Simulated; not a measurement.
Simulated STM of Ta(100)-p(2x2)-F, top site. The cell holds 21 atoms: 20 Ta and 1 F. Its edges and angles: a = 6.620 Å, b = 6.620 Å, c = 25.935 Å, α = 90.0°, β = 90.0°, γ = 90.0°. Vacuum lies along c. The calculation used plane-wave DFT, PBE, built-in PAW; Tersoff-Hamann images (and 1 further level or step), with cutoff 600 eV, 10×10×1 k-mesh, Fermi-Dirac occupations, smearing width 0.05 eV, surface Ta(100)-p(2x2)-F, top site, biases (-0.1, -0.5, -1, 0.1, 0.5, 1) V, heights (2.5, 4) Å in one of its runs. The work function is 4.36 eV, the filled states, sample bias -0.1 V, setpoint the mean density at 2.5 Å are corrugation 0.36 Å, highest over Ta and the filled states, sample bias -0.1 V, setpoint the mean density at 4 Å are corrugation 0.26 Å, highest over Ta. The filled states, sample bias -0.5 V, setpoint the mean density at 2.5 Å are corrugation 0.45 Å, highest over Ta, the filled states, sample bias -0.5 V, setpoint the mean density at 4 Å are corrugation 0.33 Å, highest over Ta and the filled states, sample bias -1 V, setpoint the mean density at 2.5 Å are corrugation 0.41 Å, highest over Ta. The filled states, sample bias -1 V, setpoint the mean density at 4 Å are corrugation 0.32 Å, highest over Ta. The empty states, sample bias +0.1 V, setpoint the mean density at 2.5 Å are corrugation 0.13 Å, highest over F. The empty states, sample bias +0.1 V, setpoint the mean density at 4 Å are corrugation 0.067 Å, highest over Ta, the empty states, sample bias +0.5 V, setpoint the mean density at 2.5 Å are corrugation 0.45 Å, highest over Ta and the empty states, sample bias +0.5 V, setpoint the mean density at 4 Å are corrugation 0.34 Å, highest over Ta. The empty states, sample bias +1 V, setpoint the mean density at 2.5 Å are corrugation 0.34 Å, highest over Ta and the empty states, sample bias +1 V, setpoint the mean density at 4 Å are corrugation 0.22 Å, highest over Ta. It took 4 runs, 3 h in all on 4 threads of Arm Neoverse N1, shared host (the runs of this entry). The bright spots lie over Ta in the filled states and over F or, by bias and height, over Ta in the empty states, with corrugations from 0.067 to 0.45 Å. Between 3 and 5 Å the density falls as exp(−2κz) with κ from 1.02 to 1.20 Å⁻¹, so the current drops by a factor of 7.7 to 11 per ångström. This run has no spin polarisation although its electron count is odd. The program's warnings: slots ram shed and xc potential rough in thin density. Windows of 0.1 eV or less hold few states of the mesh, so their images are sensitive to sampling. The in-plane cell was held at the value typed in, not relaxed. Spin-orbit coupling is left out, which matters for the bands of elements this heavy.

[Hosts, paths, dates, database ids (printed as entryN), source tags and the programs' standing remarks are cut or masked in the printed files.]
